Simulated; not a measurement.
## 2H-MoTe2 bilayer, AA: dipole of the cell against applied field, fitted and tested on a withheld row

System: 2H-MoTe2 bilayer, AA, 4 Te and 2 Mo in the cell. Cell as run: a = 3.501, b = 3.501, c = 29.278 Å, angles 90.0, 90.0, 120.0°, 6 atoms. From the study “2H-MoTe2 bilayer (AA) in a perpendicular field”.

Method: plane-wave DFT, PBE-D4, built-in PAW; response to a field along the normal, atoms held. The program's warnings: xc potential rough in thin density. Semilocal functionals give gaps that are too small, and excitons are not included. The field series itself is without spin-orbit coupling.

Computed values, one withheld:

```
applied field (V/Å)  dipole of the cell (e·Å)
              -0.25                   -0.1874
              -0.03                   -0.0225
                  0                    0.0000
               0.03                    0.0225
               0.15                         ?
               0.25                    0.1874
```

What dipole of the cell should the row at applied field = 0.15 V/Å hold? Fit a suitable law to the other rows.

**Law.** In a weak field the induced dipole is proportional to the field, so the points should lie on a straight line whose intercept is the permanent dipole. In symbols, p = c0 + c1 F, with dipole of the cell in e·Å.

**Fit.** Least squares on 5 rows: the means are 0 for F and 0 for the value; the sums about the means are Sxx = 0.1268 and Sxy = 0.09505. So c1 = Sxy/Sxx = 0.749606 and c0 = 0 − c1 × 0 = 0.

```
applied field (V/Å)  computed       fit  computed − fit
              -0.25   -0.1874  -0.18740         0.00000
              -0.03   -0.0225  -0.02249        -0.00001
                  0    0.0000   0.00000         0.00000
               0.03    0.0225   0.02249         0.00001
               0.25    0.1874   0.18740         0.00000
```

The slope, 0.75 e Å²/V, is the response of the cell; times 14.40 eV Å it is a polarisability volume α of 10.8 Å³. Over the cell's area of 10.61 Å², 4πα/A = 12.8 Å, which in a slab model is d (1 − 1/ε).

**Prediction.** At applied field = 0.15 V/Å the law predicts 0.11244 e·Å. The computed value is 0.1124 e·Å, within one unit of its last digit of the prediction. The row lies between fitted rows, so this is an interpolation. The miss is of the size of the rounding of the printed values.

Measured cost of this study's runs, whether or not they are used above (PBE-D4, Te2Mo, 6 atoms, k-mesh 18×18×1, cutoff 420 eV), all on 4 threads of Intel Xeon Platinum 8488C (Sapphire Rapids), shared host:

| run | runs | wall time |
| --- | --- | --- |
| SCF, bands and DOS | 2 | 29 to 32 s each |
| SCF and bands | 4 | 20 to 22 s each |

[Logs are printed without paths, hosts, clocks, repeated set-up lines and the standing remarks that a program may print on its own settings, such as how far it seeks lower states.]

[Hosts, paths, dates, database ids (printed as entryN), source tags and the programs' standing remarks are cut or masked in the printed files.]

[Maps of the electrostatic potential energy from the program leave out the sawtooth potential of an applied field or a dipole correction, so their vacuum need not be flat; planar profiles and work functions include it.]
